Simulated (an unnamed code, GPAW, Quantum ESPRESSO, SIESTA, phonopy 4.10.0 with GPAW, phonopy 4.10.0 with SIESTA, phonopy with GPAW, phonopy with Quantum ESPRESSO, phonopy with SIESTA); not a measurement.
# AgBiS3 (Pm-3m): frozen phonons in the unit cell, part 2 of 2

Aim: the zone-centre modes of AgBiS3 (Pm-3m) from the forces on displaced atoms, in more than one program.

Quantum ESPRESSO 7.5; DFT LDA, scalar-relativistic, plane waves, JTH PAW pseudopotentials (first level; the others are named where they enter).

So far, highest optical zone-centre mode (no LO-TO term) (cm⁻¹): step 5 (force constants by phonopy, Quantum ESPRESSO LDA (own cell)) 308.

The structure was built from a prototype and need not be the compound's stable phase.

## (7) Displaced cells, SIESTA LDA SZP (own cell)

Level of this step: DFT LDA, numerical atomic orbitals (SZP), PseudoDojo norm-conserving pseudopotentials converted to PSML (SIESTA).

forces.py

```python
import os
import numpy as np
from ase.io import read, write
from ase.units import Rydberg
from ase.calculators.siesta import Siesta
from ase.calculators.siesta.parameters import Species
from glob import glob

def calculator(label):
    return Siesta(label='siesta', directory=label, command='mpirun -n 4 siesta < PREFIX.fdf > PREFIX.out', xc='PW92', basis_set='SZP',
                  energy_shift=0.002 * Rydberg, mesh_cutoff=800 * Rydberg, spin='non-polarized', pseudo_path=os.path.abspath('pseudo'), symlink_pseudos=True,
                  species=[Species(symbol=e, basis_set='SZP', pseudopotential=e + '.psml') for e in ['Ag', 'Bi', 'S']],
                  fdf_arguments={'kgrid.MonkhorstPack': ['8 0 0 0.0', '0 8 0 0.0', '0 0 8 0.0'], 'SCF.DM.Tolerance': 1e-6, 'MaxSCFIterations': 200, 'SCF.MustConverge': True,
                                 'ElectronicTemperature': '0.1 eV', 'SCF.Mixer.Weight': 0.2, 'SCF.Mixer.History': 8, 'Diag.ParallelOverK': True,
                                 'Grid.CellSampling': ['0.5 0.5 0.0', '0.5 0.0 0.5', '0.0 0.5 0.5']})

forces = []
for name in sorted(glob('POSCAR-*')):
    atoms = read(name, format='vasp')
    atoms.calc = calculator(name.replace('POSCAR', 'disp'))
    forces.append(atoms.get_forces())
    print(name, 'energy', round(atoms.get_potential_energy(), 6), 'eV  largest force', round(float(abs(forces[-1]).max()), 5), 'eV/A', flush=True)
np.save('forces.npy', np.array(forces))
```

POSCAR

```
Ag Bi S 
 1.0000000000000000
     5.2199599999999977    0.0000000000000000    0.0000000000000000
     0.0000000000000000    5.2199599999999977    0.0000000000000000
     0.0000000000000000    0.0000000000000000    5.2199599999999977
 Ag  Bi  S  
   1   1   3
Direct
  0.0000000000000000  0.0000000000000000  0.0000000000000000
  0.5000000000000000  0.5000000000000000  0.5000000000000000
  0.5000000000000000  0.5000000000000000  0.0000000000000000
  0.5000000000000000  0.0000000000000000  0.5000000000000000
  0.0000000000000000  0.5000000000000000  0.5000000000000000
```

displace.py

```python
import phonopy
from phonopy.interface.calculator import read_crystal_structure, write_supercells_with_displacements

cell, info = read_crystal_structure('POSCAR', interface_mode='vasp')
ph = phonopy.Phonopy(cell, supercell_matrix=[1, 1, 1], primitive_matrix='P')
ph.generate_displacements(distance=0.01)
write_supercells_with_displacements('vasp', ph.supercell, ph.supercells_with_displacements)
ph.save('phonopy_disp.yaml')
print(len(ph.supercells_with_displacements), 'displaced supercells of', len(ph.supercell), 'atoms')
```

On the command line:

```
$ python displace.py
$ python forces.py
```

The log of the run:

```text
POSCAR-001 energy -7342.644985 eV  largest force 0.01615 eV/A
POSCAR-002 energy -7342.644627 eV  largest force 0.08398 eV/A
POSCAR-003 energy -7342.644738 eV  largest force 0.06472 eV/A
```

Worked out from the results:

- net force left over, by displaced cell: 4.00e-5, 3.20e-4, 1.20e-4 eV/Å

The largest force components lie between 0.016 and 0.084 eV/Å.

## (8) Force constants by phonopy, SIESTA LDA SZP (own cell)

phonons.py

```python
import numpy as np
import phonopy

ph = phonopy.load('phonopy_disp.yaml', produce_fc=False, is_nac=False)
f = np.load('forces.npy')
ph.forces = f - f.mean(axis=1, keepdims=True)
ph.produce_force_constants()
ph.symmetrize_force_constants()
ph.run_qpoints([[0, 0, 0]])
print('THz', np.round(ph.qpoints.frequencies[0], 3))
ph.set_irreps([0, 0, 0], degeneracy_tolerance=0.05)
ph.show_irreps()
```

On the command line:

```
$ python phonons.py
```

The log of the run:

```text
THz [-4.442 -4.442 -4.442 -4.261 -4.261 -4.261 -1.636 -1.636 -1.636 -0.
  0.     0.     8.874  8.874  8.874]

-------------------------------
  Irreducible representations
-------------------------------
q-point: [0. 0. 0.]
Point group: m-3m
Point group at q-point: m-3m

Original rotation matrices:

     1         2         3         4         5         6
 --------  --------  --------  --------  --------  --------
  1  0  0  -1  0  0   0 -1  0   0  1  0  -1  0  0   1  0  0
  0  1  0   0 -1  0   1  0  0  -1  0  0   0 -1  0   0  1  0
  0  0  1   0  0 -1   0  0  1   0  0 -1   0  0  1   0  0 -1

     7         8         9        10        11        12
 --------  --------  --------  --------  --------  --------
  0  1  0   0 -1  0   1  0  0  -1  0  0   0 -1  0   0  1  0
 -1  0  0   1  0  0   0 -1  0   0  1  0  -1  0  0   1  0  0
  0  0  1   0  0 -1   0  0 -1   0  0  1   0  0 -1   0  0  1

    13        14        15        16        17        18
 --------  --------  --------  --------  --------  --------
 -1  0  0   1  0  0   0  1  0   0 -1  0   0  0  1   0  0 -1
  0  1  0   0 -1  0   1  0  0  -1  0  0   1  0  0  -1  0  0
  0  0 -1   0  0  1   0  0 -1   0  0  1   0  1  0   0 -1  0

    19        20        21        22        23        24
 --------  --------  --------  --------  --------  --------
  0  0  1   0  0 -1   0  0  1   0  0 -1   0  0  1   0  0 -1
  0 -1  0   0  1  0  -1  0  0   1  0  0   0  1  0   0 -1  0
  1  0  0  -1  0  0   0 -1  0   0  1  0  -1  0  0   1  0  0

    25        26        27        28        29        30
 --------  --------  --------  --------  --------  --------
  0  0 -1   0  0  1   0  0 -1   0  0  1   0  0 -1   0  0  1
  1  0  0  -1  0  0   0 -1  0   0  1  0  -1  0  0   1  0  0
  0 -1  0   0  1  0  -1  0  0   1  0  0   0  1  0   0 -1  0

    31        32        33        34        35        36
 --------  --------  --------  --------  --------  --------
  0  0 -1   0  0  1   0  1  0   0 -1  0   1  0  0  -1  0  0
[...]
37        38        39        40        41        42
 --------  --------  --------  --------  --------  --------
[...]
43        44        45        46        47        48
 --------  --------  --------  --------  --------  --------
[...]
Transformation matrix:

 1.000  0.000  0.000
 0.000  1.000  0.000
 0.000  0.000  1.000

Rotation matrices after transformation matrix:

     E         i        C4        S4       C4^2       sgh
 --------  --------  --------  --------  --------  --------
[...]
C4        S4       C4^2       sgh       C2        sgd
 --------  --------  --------  --------  --------  --------
[...]
C4^2       sgh       C2        sgd       C3        S6
 --------  --------  --------  --------  --------  --------
[...]
C2        sgd       C3        S6        C4        S4
 --------  --------  --------  --------  --------  --------
[...]
C3        S6        C2        sgd       C3        S6
 --------  --------  --------  --------  --------  --------
[...]
C4        S4        C3        S6        C4        S4
 --------  --------  --------  --------  --------  --------
[...]
0  1  0   0 -1  0   0  0  1   0  0 -1   0  0  1   0  0 -1
  1  0  0  -1  0  0   1  0  0  -1  0  0   0 -1  0   0  1  0

    C3        S6        C2        sgd       C3        S6
 --------  --------  --------  --------  --------  --------
  0 -1  0   0  1  0  -1  0  0   1  0  0   0 -1  0   0  1  0
  0  0  1   0  0 -1   0  0  1   0  0 -1   0  0 -1   0  0  1
 -1  0  0   1  0  0   0  1  0   0 -1  0   1  0  0  -1  0  0

    C2        sgd       C3        S6        C4        S4
 --------  --------  --------  --------  --------  --------
 -1  0  0   1  0  0   0  1  0   0 -1  0   1  0  0  -1  0  0
  0  0 -1   0  0  1   0  0 -1   0  0  1   0  0 -1   0  0  1
  0 -1  0   0  1  0  -1  0  0   1  0  0   0  1  0   0 -1  0

Character table:

  1 (  -4.442): T1u
    ( 3,   0.0) ( 3, 180.0) ( 1,   0.0) ( 1, 180.0) ( 1, 180.0) ( 1,   0.0)
    ( 1,   0.0) ( 1, 180.0) ( 1, 180.0) ( 1,   0.0) ( 1, 180.0) ( 1,   0.0)
    ( 1, 180.0) ( 1,   0.0) ( 1, 180.0) ( 1,   0.0) ( 0,   0.0) ( 0,   0.0)
    ( 1, 180.0) ( 1,   0.0) ( 0,   0.0) ( 0,   0.0) ( 1,   0.0) ( 1, 180.0)
    ( 0,   0.0) ( 0,   0.0) ( 1, 180.0) ( 1,   0.0) ( 0,   0.0) ( 0,   0.0)
    ( 1,   0.0) ( 1, 180.0) ( 0,   0.0) ( 0,   0.0) ( 1,   0.0) ( 1, 180.0)
    ( 0,   0.0) ( 0,   0.0) ( 1, 180.0) ( 1,   0.0) ( 0,   0.0) ( 0,   0.0)
    ( 1, 180.0) ( 1,   0.0) ( 0,   0.0) ( 0,   0.0) ( 1,   0.0) ( 1, 180.0)

  4 (  -4.261): T2u
    ( 3,   0.0) ( 3, 180.0) ( 1, 180.0) ( 1,   0.0) ( 1, 180.0) ( 1,   0.0)
    ( 1, 180.0) ( 1,   0.0) ( 1, 180.0) ( 1,   0.0) ( 1,   0.0) ( 1, 180.0)
    ( 1, 180.0) ( 1,   0.0) ( 1,   0.0) ( 1, 180.0) ( 0,   0.0) ( 0,   0.0)
    ( 1,   0.0) ( 1, 180.0) ( 0,   0.0) ( 0,   0.0) ( 1, 180.0) ( 1,   0.0)
    ( 0,   0.0) ( 0,   0.0) ( 1,   0.0) ( 1, 180.0) ( 0,   0.0) ( 0,   0.0)
    ( 1, 180.0) ( 1,   0.0) ( 0,   0.0) ( 0,   0.0) ( 1, 180.0) ( 1,   0.0)
    ( 0,   0.0) ( 0,   0.0) ( 1,   0.0) ( 1, 180.0) ( 0,   0.0) ( 0,   0.0)
    ( 1,   0.0) ( 1, 180.0) ( 0,   0.0) ( 0,   0.0) ( 1, 180.0) ( 1,   0.0)

  7 (  -1.636): T1u
[...]
10 (  -0.000): T1u
[...]
13 (   8.874): T1u
    ( 3,   0.0) ( 3, 180.0) ( 1,   0.0) ( 1, 180.0) ( 1, 180.0) ( 1,   0.0)
    ( 1,   0.0) ( 1, 180.0) ( 1, 180.0) ( 1,   0.0) ( 1, 180.0) ( 1,   0.0)
    ( 1, 180.0) ( 1,   0.0) ( 1, 180.0) ( 1,   0.0) ( 0,   0.0) ( 0,   0.0)
    ( 1, 180.0) ( 1,   0.0) ( 0,   0.0) ( 0,   0.0) ( 1,   0.0) ( 1, 180.0)
    ( 0,   0.0) ( 0,   0.0) ( 1, 180.0) ( 1,   0.0) ( 0,   0.0) ( 0,   0.0)
    ( 1,   0.0) ( 1, 180.0) ( 0,   0.0) ( 0,   0.0) ( 1,   0.0) ( 1, 180.0)
    ( 0,   0.0) ( 0,   0.0) ( 1, 180.0) ( 1,   0.0) ( 0,   0.0) ( 0,   0.0)
    ( 1, 180.0) ( 1,   0.0) ( 0,   0.0) ( 0,   0.0) ( 1,   0.0) ( 1, 180.0)
```

Numbers from this step:

* highest optical zone-centre mode (no LO-TO term): 296 cm⁻¹
* lowest optical zone-centre mode: -148.2 cm⁻¹

No LO-TO term; unit eigenvectors of the mass-weighted matrix. The modes at Γ (shares of kinetic energy by element, %) (negative means imaginary):

```tsv
mode	frequency (cm⁻¹)	symmetry	Ag %	Bi %	S %
1	-148.2	T1u	10	7	83
2	-148.2	T1u	10	7	83
3	-148.2	T1u	10	7	83
4	-142.1	T2u	0	0	100
5	-142.1	T2u	0	0	100
6	-142.1	T2u	0	0	100
7	-54.6	T1u	64	32	4
8	-54.6	T1u	64	32	4
9	-54.6	T1u	64	32	4
10	0.0	T1u	26	51	23
11	0.0	T1u	26	51	23
12	0.0	T1u	26	51	23
13	296.0	T1u	0	11	89
14	296.0	T1u	0	11	89
15	296.0	T1u	0	11	89
```

Displacements in mode 1 (-148.2 cm⁻¹), the largest set to 1:
```
Ag1 -0.27  0.00  0.00
Bi2 -0.16  0.00  0.00
S3   1.00  0.00  0.00
S4   1.00  0.00  0.00
S5  -0.06  0.00  0.00
```

Displacements in mode 13 (296.0 cm⁻¹), the largest set to 1:
```
Ag1 -0.01  0.00  0.00
Bi2 -0.14  0.00  0.00
S3  -0.04  0.00  0.00
S4  -0.04  0.00  0.00
S5   1.00  0.00  0.00
```

The highest optical mode goes from 308 cm⁻¹ in the first level to 296 cm⁻¹, in a cell 9.1 % larger, which alone would push it that way.

## (9) The two compared: Quantum ESPRESSO LDA JTH PAW 40 (own cell) and SIESTA LDA SZP (own cell)

Both runs label their modes, so like is set beside like.

Numbers from this step:

| Quantity | Value |
| --- | --- |
| root-mean-square difference | 12.91 cm⁻¹ |
| largest difference | 16.04 cm⁻¹ |

Optical modes, paired by symmetry label. Frequencies side by side, by row:

```tsv
q (reciprocal lattice)	mode	Quantum ESPRESSO LDA JTH PAW 40 (own cell) (cm⁻¹)	SIESTA LDA SZP (own cell) (cm⁻¹)
0 0 0	1	-133.2	-148.2
0 0 0	2	-133.2	-148.2
0 0 0	3	-133.2	-148.2
0 0 0	4	-126.1	-142.1
0 0 0	5	-126.1	-142.1
0 0 0	6	-126.1	-142.1
0 0 0	7	-47.81	-54.58
0 0 0	8	-47.81	-54.58
0 0 0	9	-47.81	-54.58
0 0 0	13	307.8	296
0 0 0	14	307.8	296
0 0 0	15	307.8	296
```

The largest difference on the solved modes is 16.0 cm⁻¹, 5.2 % of the first level's highest frequency, on a mode that goes from 126i to 142i cm⁻¹.

## (10) Forces on displaced atoms, GPAW LDA dzp

Atomic orbitals (dzp) on a grid make a smaller and less complete basis than plane waves.

This step: DFT LDA, scalar-relativistic, numerical atomic orbitals (dzp), GPAW PAW setups (GPAW 26.7.0).

forces.py

```python
import os
import numpy as np
from ase.io import read, write
from gpaw import GPAW, FermiDirac
from glob import glob
from ase.parallel import parprint, world

def calculator(label):
    return GPAW(mode='lcao', basis='dzp', h=0.14, xc='LDA', kpts={'size': (8, 8, 8), 'gamma': True},
                occupations=FermiDirac(0.1), convergence={'density': 1e-7}, maxiter=200, txt=label + '.txt')

forces = []
for name in sorted(glob('POSCAR-*')):
    atoms = read(name, format='vasp')
    atoms.calc = calculator(name.replace('POSCAR', 'disp'))
    forces.append(atoms.get_forces())
    parprint(name, 'energy', round(atoms.get_potential_energy(), 6), 'eV  largest force', round(float(abs(forces[-1]).max()), 5), 'eV/A', flush=True)
if world.rank == 0:
    np.save('forces.npy', np.array(forces))
```

POSCAR

```
Ag Bi S 
 1.0000000000000000
     5.0699357000000012    0.0000000000000000    0.0000000000000000
     0.0000000000000000    5.0699357000000012    0.0000000000000000
     0.0000000000000000    0.0000000000000000    5.0699357000000012
 Ag  Bi  S  
   1   1   3
Direct
  0.0000000000000000  0.0000000000000000  0.0000000000000000
  0.5000000000000000  0.5000000000000000  0.5000000000000000
  0.5000000000000000  0.5000000000000000  0.0000000000000000
  0.5000000000000000  0.0000000000000000  0.5000000000000000
  0.0000000000000000  0.5000000000000000  0.5000000000000000
```

displace.py is that of step 7.

On the command line:

```
$ python displace.py
$ mpirun -n 4 gpaw python forces.py
```

The log of the run:

```text
POSCAR-001 energy -17.262016 eV  largest force 0.01504 eV/A
POSCAR-002 energy -17.26163 eV  largest force 0.09507 eV/A
POSCAR-003 energy -17.261701 eV  largest force 0.07823 eV/A
```

Worked out from the results:

- net force left over, by displaced cell: 0.00206, 0.00146, 9.90e-4 eV/Å

The largest force components lie between 0.015 and 0.095 eV/Å. The forces don't sum to zero: up to 0.0021 eV/Å is left over, a ripple of the grid that the frequencies inherit.

## (11) From forces to phonons, GPAW LDA dzp

phonons.py is that of step 8.

On the command line:

```
$ python phonons.py
```

The log of the run:

```text
THz [-4.429 -4.429 -4.429 -4.33  -4.33  -4.33  -1.535 -1.535 -1.535 -0.
 -0.     0.     9.713  9.713  9.713]

-------------------------------
  Irreducible representations
-------------------------------
q-point: [0. 0. 0.]
Point group: m-3m
Point group at q-point: m-3m

Original rotation matrices:

     1         2         3         4         5         6
 --------  --------  --------  --------  --------  --------
  1  0  0  -1  0  0   0 -1  0   0  1  0  -1  0  0   1  0  0
  0  1  0   0 -1  0   1  0  0  -1  0  0   0 -1  0   0  1  0
  0  0  1   0  0 -1   0  0  1   0  0 -1   0  0  1   0  0 -1

     7         8         9        10        11        12
 --------  --------  --------  --------  --------  --------
[...]
13        14        15        16        17        18
 --------  --------  --------  --------  --------  --------
[...]
37        38        39        40        41        42
[...]
43        44        45        46        47        48
[...]
Transformation matrix:

 1.000  0.000  0.000
 0.000  1.000  0.000
[...]
C2        sgd       C3        S6        C4        S4
[...]
C3        S6        C2        sgd       C3        S6
[...]
C4        S4        C3        S6        C4        S4
[...]
C3        S6        C2        sgd       C3        S6
 --------  --------  --------  --------  --------  --------
[...]
C2        sgd       C3        S6        C4        S4
 --------  --------  --------  --------  --------  --------
[...]
0  0 -1   0  0  1   0  0 -1   0  0  1   0  0 -1   0  0  1
  0 -1  0   0  1  0  -1  0  0   1  0  0   0  1  0   0 -1  0

Character table:

  1 (  -4.429): T1u
    ( 3,   0.0) ( 3, 180.0) ( 1,   0.0) ( 1, 180.0) ( 1, 180.0) ( 1,   0.0)
    ( 1,   0.0) ( 1, 180.0) ( 1, 180.0) ( 1,   0.0) ( 1, 180.0) ( 1,   0.0)
    ( 1, 180.0) ( 1,   0.0) ( 1, 180.0) ( 1,   0.0) ( 0,   0.0) ( 0,   0.0)
[...]
4 (  -4.330): T2u
[...]
7 (  -1.535): T1u
[...]
10 (  -0.000): T1u
[...]
13 (   9.713): T1u
[...]
( 0,   0.0) ( 0,   0.0) ( 1, 180.0) ( 1,   0.0) ( 0,   0.0) ( 0,   0.0)
    ( 1, 180.0) ( 1,   0.0) ( 0,   0.0) ( 0,   0.0) ( 1,   0.0) ( 1, 180.0)
```

Worked out from the results:

```
highest optical zone-centre mode (no LO-TO term) : 324 cm⁻¹
lowest optical zone-centre mode                  : -147.7 cm⁻¹
```

No LO-TO term; unit eigenvectors of the mass-weighted matrix. Modes at Γ, with each element's share of the kinetic energy (negative means imaginary):

```tsv
mode	frequency (cm⁻¹)	symmetry	Ag %	Bi %	S %
1	-147.7	T1u	10	7	82
2	-147.7	T1u	10	7	82
3	-147.7	T1u	10	7	82
4	-144.4	T2u	0	0	100
5	-144.4	T2u	0	0	100
6	-144.4	T2u	0	0	100
7	-51.2	T1u	63	32	4
8	-51.2	T1u	63	32	4
9	-51.2	T1u	63	32	4
10	0.0	T1u	26	51	23
11	0.0	T1u	26	51	23
12	0.0	T1u	26	51	23
13	324.0	T1u	0	10	90
14	324.0	T1u	0	10	90
15	324.0	T1u	0	10	90
```

The highest optical mode goes from 308 cm⁻¹ in the first level to 324 cm⁻¹ in the same cell.

## (12) The two compared: Quantum ESPRESSO LDA JTH PAW 40 (own cell) and GPAW LDA dzp

Worked out from the results:

| Quantity | Value |
| --- | --- |
| root-mean-square difference | 14.32 cm⁻¹ |
| largest difference | 18.35 cm⁻¹ |

Optical modes, paired by symmetry label. Frequencies side by side, by row:

```tsv
q (reciprocal lattice)	mode	Quantum ESPRESSO LDA JTH PAW 40 (own cell) (cm⁻¹)	GPAW LDA dzp (cm⁻¹)
0 0 0	1	-133.2	-147.7
0 0 0	2	-133.2	-147.7
0 0 0	3	-133.2	-147.7
0 0 0	4	-126.1	-144.4
0 0 0	5	-126.1	-144.4
0 0 0	6	-126.1	-144.4
0 0 0	7	-47.81	-51.19
0 0 0	8	-47.81	-51.19
0 0 0	9	-47.81	-51.19
0 0 0	13	307.8	324
0 0 0	14	307.8	324
0 0 0	15	307.8	324
```

The largest difference on the solved modes is 18.4 cm⁻¹, 6.0 % of the first level's highest frequency, on a mode that goes from 126i to 144i cm⁻¹.

## (13) All levels side by side

Results are set side by side.

Optical modes at the zone centre, no LO-TO term. Levels:

```tsv
level	volume (Å³/atom)	highest (cm⁻¹)	median (cm⁻¹)	lowest optical (cm⁻¹)	imaginary modes
Quantum ESPRESSO LDA JTH PAW 40 (own cell)	26.06	307.8	-86.9	-133.2	9
SIESTA LDA SZP (own cell)	28.45	296	-98.3	-148.2	9
GPAW LDA dzp	26.06	324	-97.8	-147.7	9
```

The highest mode spans 296.0 to 324.0 cm⁻¹ over the rows.

## (14) Summary of results

```json
{"space group after relaxation": "Pm-3m", "highest and lowest optical mode, Quantum ESPRESSO LDA JTH PAW 40 (own cell)": "308 and -133 cm⁻¹", "highest and lowest optical mode, SIESTA LDA SZP (own cell)": "296 and -148 cm⁻¹", "highest and lowest optical mode, GPAW LDA dzp": "324 and -148 cm⁻¹", "highest optical zone-centre mode (no LO-TO term) (first level)": "307.8 cm⁻¹"}
```

**Reading.** With Quantum ESPRESSO LDA the optical modes of AgBiS3 at the zone centre run from 133i to 308 cm⁻¹, so the structure is a saddle point at this level. In the first level's cell, GPAW LDA dzp misses Quantum ESPRESSO LDA JTH PAW 40 by 4.7 % of its highest frequency (root mean square). Each in its own relaxed cell, SIESTA LDA SZP misses Quantum ESPRESSO LDA JTH PAW 40 by 4.2 % of its highest frequency (root mean square). SIESTA LDA SZP (own cell) and GPAW LDA dzp stand 4.6 % apart by the same measure. The cell of SIESTA LDA SZP differs by 9.1 % in volume, so its closeness in frequency holds a cancellation. Imaginary modes count as negative numbers here; near zero a small change of the force constants moves a frequency far, so these shares overstate differences in soft modes and another measure could rank the levels otherwise. The forces of GPAW LDA dzp don't sum to zero, a ripple of the grid, which takes part in the differences above. Every level has imaginary modes at the zone centre, so this structure is a saddle point. These are harmonic frequencies at zero temperature: anharmonic shifts and linewidths and thermal expansion are left out. Spin-orbit coupling is left out, which can matter for the heavy elements here. In a metal the frequencies hang on the k mesh and the smearing, most of all near Kohn anomalies. The unnamed code's run uses PAW files made for PBE under another functional. The structure is a hypothetical one, built on a prototype. The electrons are smeared by 0.1 eV in the forces, which acts like an electron temperature; in a metal or semimetal, modes can move by several per cent with it and with the k mesh.

[Host names and launcher messages were left out of these logs when they were recorded.]

[Logs are printed without paths, hosts, clocks, repeated set-up lines and the standing remarks that a program may print on its own settings, such as how far it seeks lower states.]

[Hosts, paths, dates, database ids (printed as entryN), source tags and the programs' standing remarks are cut or masked in the printed files.]
